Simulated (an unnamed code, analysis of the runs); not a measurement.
# From contact to tunnelling in a linear Al chain, part 2 of 3

How fast does the current decay across a gap in a linear Al chain?

unnamed code; DFT PBE, plane waves, PAW; relaxation of a chain's period (the session's first sound run).

So far, conductance of the junction (G₀): step 4 (transmission, stretch of the bond -0.2 Å) 1.97; step 5 (stretch of the bond 0.3 Å) 1.93.

### 6. Conductance and thermopower from T(E)

This step: Landauer integrals over the computed T(E), interpolated linearly between its energies (analysis of the runs above).

Conductance and thermopower are moments of T(E) over the thermal window; sliding the window along E stands for a gate that leaves T(E) rigid.

This step gave:

```
conductance at 300 K, interpolated from T(E) : 1.927 G₀
thermopower at 300 K                         : 0.3408 μV/K
Lorenz number over L0                        : 0.9949
```

T(E) held rigid; rough near sharp steps of T(E). Table of conductance at 300 K by shift of the leads' level:

| shift of the leads' level (eV) | conductance at 300 K (G₀) |
| --- | --- |
| -1.65 | 0.997 |
| -1.50 | 0.999 |
| -1.40 | 0.971 |
| -1.25 | 0.185 |
| -0.50 | 0.0126 |
| -0.35 | 1.17 |
| -0.25 | 1.78 |
| -0.10 | 1.92 |
| 0.00 | 1.93 |
| 0.15 | 1.89 |
| 0.25 | 1.87 |
| 0.40 | 1.83 |
| 0.50 | 1.82 |
| 0.65 | 1.82 |
| 0.75 | 1.86 |
| 0.90 | 2.29 |
| 1.00 | 2.45 |
| 1.15 | 2.57 |
| 1.25 | 2.62 |
| 1.40 | 2.66 |
| 1.50 | 2.69 |
| 1.65 | 2.71 |

T(E) held rigid; rough near sharp steps of T(E). Table of thermopower at 300 K by shift of the leads' level:

shift of the leads' level (eV), thermopower at 300 K (μV/K) and a bar from the least value:
```
    -1.65          0 #####################
    -1.50          0 #####################
    -1.40          9 ######################
    -1.25        208 ##############################
    -0.50       -500 
    -0.35        -77 ##################
    -0.25        -10 #####################
    -0.10         -1 #####################
     0.00          0 #####################
     0.15          1 #####################
     0.25          1 #####################
     0.40          1 #####################
     0.50          0 #####################
     0.65          0 #####################
     0.75         -6 #####################
     0.90         -7 #####################
     1.00         -3 #####################
     1.15         -2 #####################
     1.25         -1 #####################
     1.40         -1 #####################
     1.50         -1 #####################
     1.65          0 #####################
```

The two levels move by half the bias each and T(E) is held rigid. Current from the zero-bias T(E) against bias:

| bias (V) | current from the zero-bias T(E) (μA) |
| --- | --- |
| 0.000 | 0 |
| 0.100 | 14.9 |
| 0.200 | 29.8 |
| 0.300 | 44.6 |
| 0.400 | 59.2 |
| 0.500 | 73.5 |
| 0.600 | 87.3 |
| 0.700 | 100 |
| 0.800 | 110 |
| 0.900 | 118 |
| 1.000 | 125 |
| 1.100 | 132 |
| 1.200 | 139 |
| 1.300 | 147 |
| 1.400 | 154 |
| 1.500 | 161 |
| 1.600 | 168 |
| 1.700 | 176 |
| 1.800 | 185 |
| 1.900 | 194 |
| 2.000 | 203 |

By hand, Mott's formula: S = −(π²k²T/3e) d ln T/dE, and π²k²T/3e = 7.33 μV/K × eV at 300 K. The computed T is 1.93 at -0.075 eV and 1.92 at +0.065 eV, so d ln T/dE ≈ -0.0495 per eV and S ≈ 0.363 μV/K, against 0.341 from the integrals.

The thermopower is 0.341 μV/K. The Lorenz ratio is 0.99, where the Wiedemann-Franz law gives 1. Moving the level by up to 0.1 eV either way gives -1.1 to 0.94 μV/K.

### 7. The open system, stretch of the bond 0.7 Å

This step: DFT PBE, plane waves, PAW; transmission of a junction in a chain (unnamed code).

The bond is now opened by 0.7 Å, the other bonds kept.

The cell differs from the one that the last finished run ended in (c 31.698 → 32.098 Å).

Input file input.yaml:

```yaml
crystal:
  lattice:
    - [7.5, 0.0, 0.0]
    - [0.0, 7.5, 0.0]
    - [0.0, 0.0, 32.0975070541]
  atoms:
    - { symbol: Al, position: [0.5, 0.5, 0.0] }
    - { symbol: Al, position: [0.5, 0.5, 0.075245496] }
    - { symbol: Al, position: [0.5, 0.5, 0.150490993] }
    - { symbol: Al, position: [0.5, 0.5, 0.225736489] }
    - { symbol: Al, position: [0.5, 0.5, 0.300981985] }
    - { symbol: Al, position: [0.5, 0.5, 0.376227482] }
    - { symbol: Al, position: [0.5, 0.5, 0.473281525] }
    - { symbol: Al, position: [0.5, 0.5, 0.548527022] }
    - { symbol: Al, position: [0.5, 0.5, 0.623772518] }
    - { symbol: Al, position: [0.5, 0.5, 0.699018015] }
    - { symbol: Al, position: [0.5, 0.5, 0.774263511] }
    - { symbol: Al, position: [0.5, 0.5, 0.849509007] }
    - { symbol: Al, position: [0.5, 0.5, 0.924754504] }
kpoints:
  mp_grid: { grid: [1, 1, 4] }
scf:
  occupations: { method: fermi_dirac, width: 0.05 }
hamiltonian:
  xc: pbe
output:
  transmission:
    e_range: [-2, 2]
    de: 0.035
    kmesh: [1, 1]
    reduced_basis: true
    leads: [[12, 0]]
  dos: { projected: true, e_range: [-4, 3] }
  write_potential: true
  write_density: true
  volumetric_format: npy
```

Launch:

```sh
dft run input.yaml --threads 4 --pin off --max-ram 8192MiB --backend cpu --events-out ev --progress --plain --runs-dir out
```

The job ended after 22 s (4 threads of Arm Neoverse V1, shared host; peak memory 1.6 GiB; 75 s of CPU time).

Transmission, one spin against energy, zero at the Fermi level:

| energy (eV) | transmission, one spin |
| --- | --- |
| -2.000 | 0.854 |
| -1.895 | 0.871 |
| -1.790 | 0.891 |
| -1.685 | 0.913 |
| -1.615 | 0.930 |
| -1.510 | 0.957 |
| -1.405 | 0.985 |
| -1.335 | 1.000 |
| -1.300 | 0.943 |
| -1.195 | 0 |
| -1.090 | 0 |
| -0.985 | 0 |
| -0.915 | 0 |
| -0.810 | 0 |
| -0.705 | 0 |
| -0.600 | 0 |
| -0.495 | 0 |
| -0.390 | 0 |
| -0.285 | 0.948 |
| -0.215 | 1.25 |
| -0.110 | 1.55 |
| -0.040 | 1.60 |
| -0.005 | 1.59 |
| 0.100 | 1.50 |
| 0.205 | 1.38 |
| 0.310 | 1.29 |
| 0.415 | 1.23 |
| 0.485 | 1.20 |
| 0.590 | 1.19 |
| 0.695 | 1.19 |
| 0.800 | 1.24 |
| 0.905 | 1.40 |
| 1.010 | 1.52 |
| 1.115 | 1.62 |
| 1.185 | 1.67 |
| 1.290 | 1.74 |
| 1.395 | 1.80 |
| 1.500 | 1.85 |
| 1.605 | 1.89 |
| 1.710 | 1.94 |
| 1.815 | 1.97 |
| 1.885 | 2.00 |

The conductance is 1.57 G₀, with 2 channels a spin open in the lead. The conductance is 0.82 times that of the last run that gave one. The lead's Hamiltonian steps by 5.2 meV, which the program lets pass, though it counts in the error estimate.

### 8. The open system, stretch of the bond 1.2 Å

The bond is now opened by 1.2 Å, the other bonds kept.

The cell differs from the one that the last finished run ended in (c 32.098 → 32.598 Å).

input.yaml, the sections that differ from step 7:

```yaml
crystal:
  lattice:
    - [7.5, 0.0, 0.0]
    - [0.0, 7.5, 0.0]
    - [0.0, 0.0, 32.5975070541]
  atoms:
    - { symbol: Al, position: [0.5, 0.5, 0.0] }
    - { symbol: Al, position: [0.5, 0.5, 0.074091336] }
    - { symbol: Al, position: [0.5, 0.5, 0.148182672] }
    - { symbol: Al, position: [0.5, 0.5, 0.222274008] }
    - { symbol: Al, position: [0.5, 0.5, 0.296365344] }
    - { symbol: Al, position: [0.5, 0.5, 0.37045668] }
    - { symbol: Al, position: [0.5, 0.5, 0.481360647] }
    - { symbol: Al, position: [0.5, 0.5, 0.555451984] }
    - { symbol: Al, position: [0.5, 0.5, 0.62954332] }
    - { symbol: Al, position: [0.5, 0.5, 0.703634656] }
    - { symbol: Al, position: [0.5, 0.5, 0.777725992] }
    - { symbol: Al, position: [0.5, 0.5, 0.851817328] }
    - { symbol: Al, position: [0.5, 0.5, 0.925908664] }
# kpoints, scf, hamiltonian, output: as in step 7
```

Run time: 24 s. Hardware: 4 threads; peak memory 1.7 GiB.

The conductance is 0.693 G₀, with 2 channels a spin open in the lead. The conductance is 0.44 times that of the last run that gave one. The lead's Hamiltonian steps by 14.5 meV, which the program lets pass, though it counts in the error estimate.

### 9. Transmission between the leads, stretch of the bond 1.8 Å

The bond is now opened by 1.8 Å, the other bonds kept.

The cell differs from the one that the last finished run ended in (c 32.598 → 33.198 Å).

Input file input.yaml:

```yaml
crystal:
  lattice:
    - [7.5, 0.0, 0.0]
    - [0.0, 7.5, 0.0]
    - [0.0, 0.0, 33.1975070541]
  atoms:
    - { symbol: Al, position: [0.5, 0.5, 0.0] }
    - { symbol: Al, position: [0.5, 0.5, 0.072752235] }
    - { symbol: Al, position: [0.5, 0.5, 0.145504471] }
    - { symbol: Al, position: [0.5, 0.5, 0.218256706] }
    - { symbol: Al, position: [0.5, 0.5, 0.291008942] }
    - { symbol: Al, position: [0.5, 0.5, 0.363761177] }
    - { symbol: Al, position: [0.5, 0.5, 0.490734352] }
    - { symbol: Al, position: [0.5, 0.5, 0.563486587] }
    - { symbol: Al, position: [0.5, 0.5, 0.636238823] }
    - { symbol: Al, position: [0.5, 0.5, 0.708991058] }
    - { symbol: Al, position: [0.5, 0.5, 0.781743294] }
    - { symbol: Al, position: [0.5, 0.5, 0.854495529] }
    - { symbol: Al, position: [0.5, 0.5, 0.927247765] }
kpoints:
  mp_grid: { grid: [1, 1, 4] }
scf:
  occupations: { method: fermi_dirac, width: 0.05 }
hamiltonian:
  xc: pbe
output:
  transmission:
    e_range: [-2, 2]
    de: 0.035
    kmesh: [1, 1]
    reduced_basis: true
    leads: [[12, 0]]
  dos: { projected: true, e_range: [-4, 3] }
  write_potential: true
  write_density: true
  volumetric_format: npy
  elf: true
```

Elapsed: 24 s, on 4 threads; peak memory 1.7 GiB.

The transmission, one spin by energy, zero at the Fermi level:

energy (eV), transmission, one spin and a bar:
```
   -2.000      0.068 ######
   -1.790      0.067 ######
   -1.615      0.061 #####
   -1.405      0.040 ###
   -1.195      0.000 
   -0.985      0.000 
   -0.810      0.000 
   -0.600      0.000 
   -0.390      0.000 
   -0.215      0.010 #
   -0.005      0.101 ########
    0.030      0.103 ########
    0.205      0.072 ######
    0.415      0.063 #####
    0.590      0.069 ######
    0.800      0.082 #######
    1.010      0.143 ############
    1.185      0.191 ################
    1.395      0.247 ####################
    1.605      0.305 #########################
    1.815      0.364 ##############################
```

The conductance is 0.0955 G₀, with 2 channels a spin open in the lead. The conductance is 0.14 times that of the last run that gave one. The lead's Hamiltonian steps by 18.4 meV, which the program lets pass, though it counts in the error estimate. The largest term of the program's error estimate is 9 %.

### 10. Landauer integrals

This step: Landauer integrals over the computed T(E), interpolated linearly between its energies (analysis of the runs above).

This step gave:

```
conductance at 300 K, interpolated from T(E) : 0.09490 G₀
thermopower at 300 K                         : -12.69 μV/K
Lorenz number over L0                        : 0.8339
```

T(E) held rigid; rough near sharp steps of T(E). Table of conductance at 300 K by shift of the leads' level:

| shift of the leads' level (eV) | conductance at 300 K (G₀) |
| --- | --- |
| -1.65 | 0.0624 |
| -1.60 | 0.0596 |
| -1.50 | 0.0513 |
| -1.45 | 0.0453 |
| -1.40 | 0.0377 |
| -1.30 | 0.0166 |
| -1.25 | 0.00638 |
| -1.20 | 0.00143 |
| -0.30 | 0.00338 |
| -0.25 | 0.00793 |
| -0.15 | 0.0333 |
| -0.10 | 0.0567 |
| -0.05 | 0.0803 |
| 0.05 | 0.0970 |
| 0.10 | 0.0907 |
| 0.15 | 0.0819 |
| 0.25 | 0.0685 |
| 0.30 | 0.0650 |
| 0.35 | 0.0633 |
| 0.45 | 0.0637 |
| 0.50 | 0.0652 |
| 0.55 | 0.0672 |
| 0.65 | 0.0725 |
| 0.70 | 0.0755 |
| 0.75 | 0.0792 |
| 0.85 | 0.0954 |
| 0.90 | 0.110 |
| 0.95 | 0.125 |
| 1.05 | 0.154 |
| 1.10 | 0.168 |
| 1.20 | 0.195 |
| 1.25 | 0.208 |
| 1.30 | 0.222 |
| 1.40 | 0.249 |
| 1.45 | 0.262 |
| 1.50 | 0.276 |
| 1.60 | 0.303 |
| 1.65 | 0.317 |

T(E) held rigid; rough near sharp steps of T(E). Thermopower at 300 K against shift of the leads' level:

| shift of the leads' level (eV) | thermopower at 300 K (μV/K) |
| --- | --- |
| -1.65 | 5.82 |
| -1.60 | 7.95 |
| -1.50 | 15.2 |
| -1.45 | 22.0 |
| -1.40 | 33.5 |
| -1.30 | 96.9 |
| -1.25 | 175 |
| -1.20 | 300 |
| -0.30 | -149 |
| -0.25 | -125 |
| -0.15 | -87.0 |
| -0.10 | -61.2 |
| -0.05 | -35.1 |
| 0.05 | 3.40 |
| 0.10 | 12.2 |
| 0.15 | 14.8 |
| 0.25 | 9.72 |
| 0.30 | 5.85 |
| 0.35 | 2.36 |
| 0.45 | -2.53 |
| 0.50 | -3.99 |
| 0.55 | -4.94 |
| 0.65 | -5.93 |
| 0.70 | -6.55 |
| 0.75 | -8.56 |
| 0.85 | -19.3 |
| 0.90 | -19.7 |
| 0.95 | -17.5 |
| 1.05 | -13.4 |
| 1.10 | -12.1 |
| 1.20 | -10.1 |
| 1.25 | -9.42 |
| 1.30 | -8.84 |
| 1.40 | -7.93 |
| 1.45 | -7.56 |
| 1.50 | -7.24 |
| 1.60 | -6.70 |
| 1.65 | -6.48 |

The two levels move by half the bias each and T(E) is held rigid. Table of current from the zero-bias T(E) by bias:

| bias (V) | current from the zero-bias T(E) (μA) |
| --- | --- |
| 0.000 | 0 |
| 0.100 | 0.719 |
| 0.200 | 1.35 |
| 0.300 | 1.86 |
| 0.400 | 2.25 |
| 0.500 | 2.58 |
| 0.600 | 2.85 |
| 0.700 | 3.11 |
| 0.800 | 3.36 |
| 0.900 | 3.60 |
| 1.000 | 3.85 |
| 1.100 | 4.11 |
| 1.200 | 4.37 |
| 1.300 | 4.65 |
| 1.400 | 4.94 |
| 1.500 | 5.23 |
| 1.600 | 5.55 |
| 1.700 | 5.90 |
| 1.800 | 6.30 |
| 1.900 | 6.75 |
| 2.000 | 7.26 |

The thermopower is -12.7 μV/K. The Lorenz ratio is 0.83, where the Wiedemann-Franz law gives 1. Moving the level by up to 0.1 eV either way gives -61 to 12 μV/K.

### 11. The open system, stretch of the bond 2.5 Å

This step: DFT PBE, plane waves, PAW; transmission of a junction in a chain (unnamed code).

The bond is now opened by 2.5 Å, the other bonds kept.

The cell differs from the one that the last finished run ended in (c 33.198 → 33.898 Å).

Input file input.yaml:

```yaml
crystal:
  lattice:
    - [7.5, 0.0, 0.0]
    - [0.0, 7.5, 0.0]
    - [0.0, 0.0, 33.8975070541]
  atoms:
    - { symbol: Al, position: [0.5, 0.5, 0.0] }
    - { symbol: Al, position: [0.5, 0.5, 0.071249866] }
    - { symbol: Al, position: [0.5, 0.5, 0.142499733] }
    - { symbol: Al, position: [0.5, 0.5, 0.213749599] }
    - { symbol: Al, position: [0.5, 0.5, 0.284999466] }
    - { symbol: Al, position: [0.5, 0.5, 0.356249332] }
    - { symbol: Al, position: [0.5, 0.5, 0.501250935] }
    - { symbol: Al, position: [0.5, 0.5, 0.572500801] }
    - { symbol: Al, position: [0.5, 0.5, 0.643750668] }
    - { symbol: Al, position: [0.5, 0.5, 0.715000534] }
    - { symbol: Al, position: [0.5, 0.5, 0.786250401] }
    - { symbol: Al, position: [0.5, 0.5, 0.857500267] }
    - { symbol: Al, position: [0.5, 0.5, 0.928750134] }
kpoints:
  mp_grid: { grid: [1, 1, 4] }
scf:
  occupations: { method: fermi_dirac, width: 0.05 }
hamiltonian:
  xc: pbe
output:
  transmission:
    e_range: [-2, 2]
    de: 0.035
    kmesh: [1, 1]
    reduced_basis: true
    leads: [[12, 0]]
  dos: { projected: true, e_range: [-4, 3] }
  write_potential: true
  write_density: true
  volumetric_format: npy
```

Elapsed: 23 s, on 4 threads; peak memory 1.7 GiB; 82 s of CPU time.

Transmission, one spin against energy, zero at the Fermi level:

energy (eV), transmission, one spin and a bar:
```
    -2.00      0.010 ##
    -1.90      0.011 ##
    -1.79      0.011 ##
    -1.69      0.010 ##
    -1.58      0.009 ##
    -1.48      0.008 ##
    -1.37      0.005 #
    -1.23      0.000 
    -1.12      0.000 
    -1.02      0.000 
    -0.92      0.000 
    -0.81      0.000 
    -0.70      0.000 
    -0.60      0.000 
    -0.49      0.000 
    -0.39      0.000 
    -0.28      0.000 
    -0.18      0.002 
    -0.07      0.009 ##
    -0.01      0.013 ###
     0.07      0.013 ###
     0.17      0.011 ##
     0.28      0.009 ##
     0.38      0.009 ##
     0.48      0.009 ##
     0.59      0.010 ##
     0.69      0.012 ###
     0.80      0.013 ###
     0.91      0.021 #####
     1.01      0.031 #######
     1.11      0.040 #########
     1.22      0.049 ###########
     1.36      0.061 ##############
     1.47      0.072 ################
     1.57      0.082 ##################
     1.68      0.094 #####################
     1.78      0.107 #######################
     1.89      0.121 ###########################
     1.99      0.137 ##############################
```

The conductance is 0.0122 G₀, with 2 channels a spin open in the lead. The conductance is 0.13 times that of the last run that gave one. The lead's Hamiltonian steps by 19.0 meV, which the program lets pass, though it counts in the error estimate. The largest term of the program's error estimate is 11 %.

### 12. Transmission, stretch of the bond 3.3 Å

The bond is now opened by 3.3 Å, the other bonds kept.

The cell differs from the one that the last finished run ended in (c 33.898 → 34.698 Å).

input.yaml, the sections that differ from step 11:

```yaml
crystal:
  lattice:
    - [7.5, 0.0, 0.0]
    - [0.0, 7.5, 0.0]
    - [0.0, 0.0, 34.6975070541]
  atoms:
    - { symbol: Al, position: [0.5, 0.5, 0.0] }
    - { symbol: Al, position: [0.5, 0.5, 0.0696071] }
    - { symbol: Al, position: [0.5, 0.5, 0.1392142] }
    - { symbol: Al, position: [0.5, 0.5, 0.208821301] }
    - { symbol: Al, position: [0.5, 0.5, 0.278428401] }
    - { symbol: Al, position: [0.5, 0.5, 0.348035501] }
    - { symbol: Al, position: [0.5, 0.5, 0.512750299] }
    - { symbol: Al, position: [0.5, 0.5, 0.582357399] }
    - { symbol: Al, position: [0.5, 0.5, 0.651964499] }
    - { symbol: Al, position: [0.5, 0.5, 0.721571599] }
    - { symbol: Al, position: [0.5, 0.5, 0.791178699] }
    - { symbol: Al, position: [0.5, 0.5, 0.8607858] }
    - { symbol: Al, position: [0.5, 0.5, 0.9303929] }
# kpoints, scf, hamiltonian, output: as in step 11
```

Run time: 23 s. Hardware: 4 threads; peak memory 1.8 GiB.

Table of transmission, one spin by energy, zero at the Fermi level:

energy (eV), transmission, one spin and a bar:
```
   -2.000     0.0013 #
   -1.895     0.0014 #
   -1.790     0.0014 #
   -1.685     0.0014 #
   -1.615     0.0013 #
   -1.510     0.0012 #
   -1.405     0.0009 #
   -1.300     0.0004 
   -1.195     0.0000 
   -1.090     0.0000 
   -0.985     0.0000 
   -0.915     0.0000 
   -0.810     0.0000 
   -0.705     0.0000 
   -0.600     0.0000 
   -0.495     0.0000 
   -0.390     0.0000 
   -0.285     0.0000 
   -0.215     0.0001 
   -0.110     0.0007 #
   -0.005     0.0015 #
    0.100     0.0015 #
    0.205     0.0012 #
    0.310     0.0011 #
    0.415     0.0012 #
    0.485     0.0012 #
    0.590     0.0014 #
    0.695     0.0016 #
    0.800     0.0018 ##
    0.905     0.0037 ###
    1.010     0.0060 #####
    1.115     0.0084 #######
    1.185     0.0100 #########
    1.290     0.0125 ###########
    1.395     0.0154 #############
    1.500     0.0185 ################
    1.605     0.0221 ###################
    1.710     0.0262 #######################
    1.815     0.0311 ###########################
    1.885     0.0348 ##############################
```

The conductance is 0.00146 G₀, with 2 channels a spin open in the lead. The conductance is 0.12 times that of the last run that gave one. The lead's Hamiltonian steps by 19.1 meV, which the program lets pass, though it counts in the error estimate. The largest term of the program's error estimate is 11 %.

### 13. Transmission between the leads, stretch of the bond 4.2 Å

The bond is now opened by 4.2 Å, the other bonds kept.

The cell differs from the one that the last finished run ended in (c 34.698 → 35.598 Å).

input.yaml, the sections that differ from step 12:

```yaml
crystal:
  lattice:
    - [7.5, 0.0, 0.0]
    - [0.0, 7.5, 0.0]
    - [0.0, 0.0, 35.5975070541]
  atoms:
    - { symbol: Al, position: [0.5, 0.5, 0.0] }
    - { symbol: Al, position: [0.5, 0.5, 0.067847247] }
    - { symbol: Al, position: [0.5, 0.5, 0.135694494] }
    - { symbol: Al, position: [0.5, 0.5, 0.203541741] }
    - { symbol: Al, position: [0.5, 0.5, 0.271388988] }
    - { symbol: Al, position: [0.5, 0.5, 0.339236235] }
    - { symbol: Al, position: [0.5, 0.5, 0.525069272] }
    - { symbol: Al, position: [0.5, 0.5, 0.592916519] }
    - { symbol: Al, position: [0.5, 0.5, 0.660763765] }
    - { symbol: Al, position: [0.5, 0.5, 0.728611012] }
    - { symbol: Al, position: [0.5, 0.5, 0.796458259] }
    - { symbol: Al, position: [0.5, 0.5, 0.864305506] }
    - { symbol: Al, position: [0.5, 0.5, 0.932152753] }
# kpoints, scf, hamiltonian, output: as in step 12
```

The job ended after 25 s (4 threads; peak memory 1.8 GiB).

The conductance is 1.4e-4 G₀, with 2 channels a spin open in the lead. The conductance is 0.095 times that of the last run that gave one. The lead's Hamiltonian steps by 19.1 meV, which the program lets pass, though it counts in the error estimate. The largest term of the program's error estimate is 12 %.

(Part 2 of 3 ends here.)

[Logs are printed without paths, hosts, clocks, repeated set-up lines and the standing remarks that a program may print on its own settings, such as how far it seeks lower states.]

[Hosts, paths, dates, database ids (printed as entryN), source tags and the programs' standing remarks are cut or masked in the printed files.]
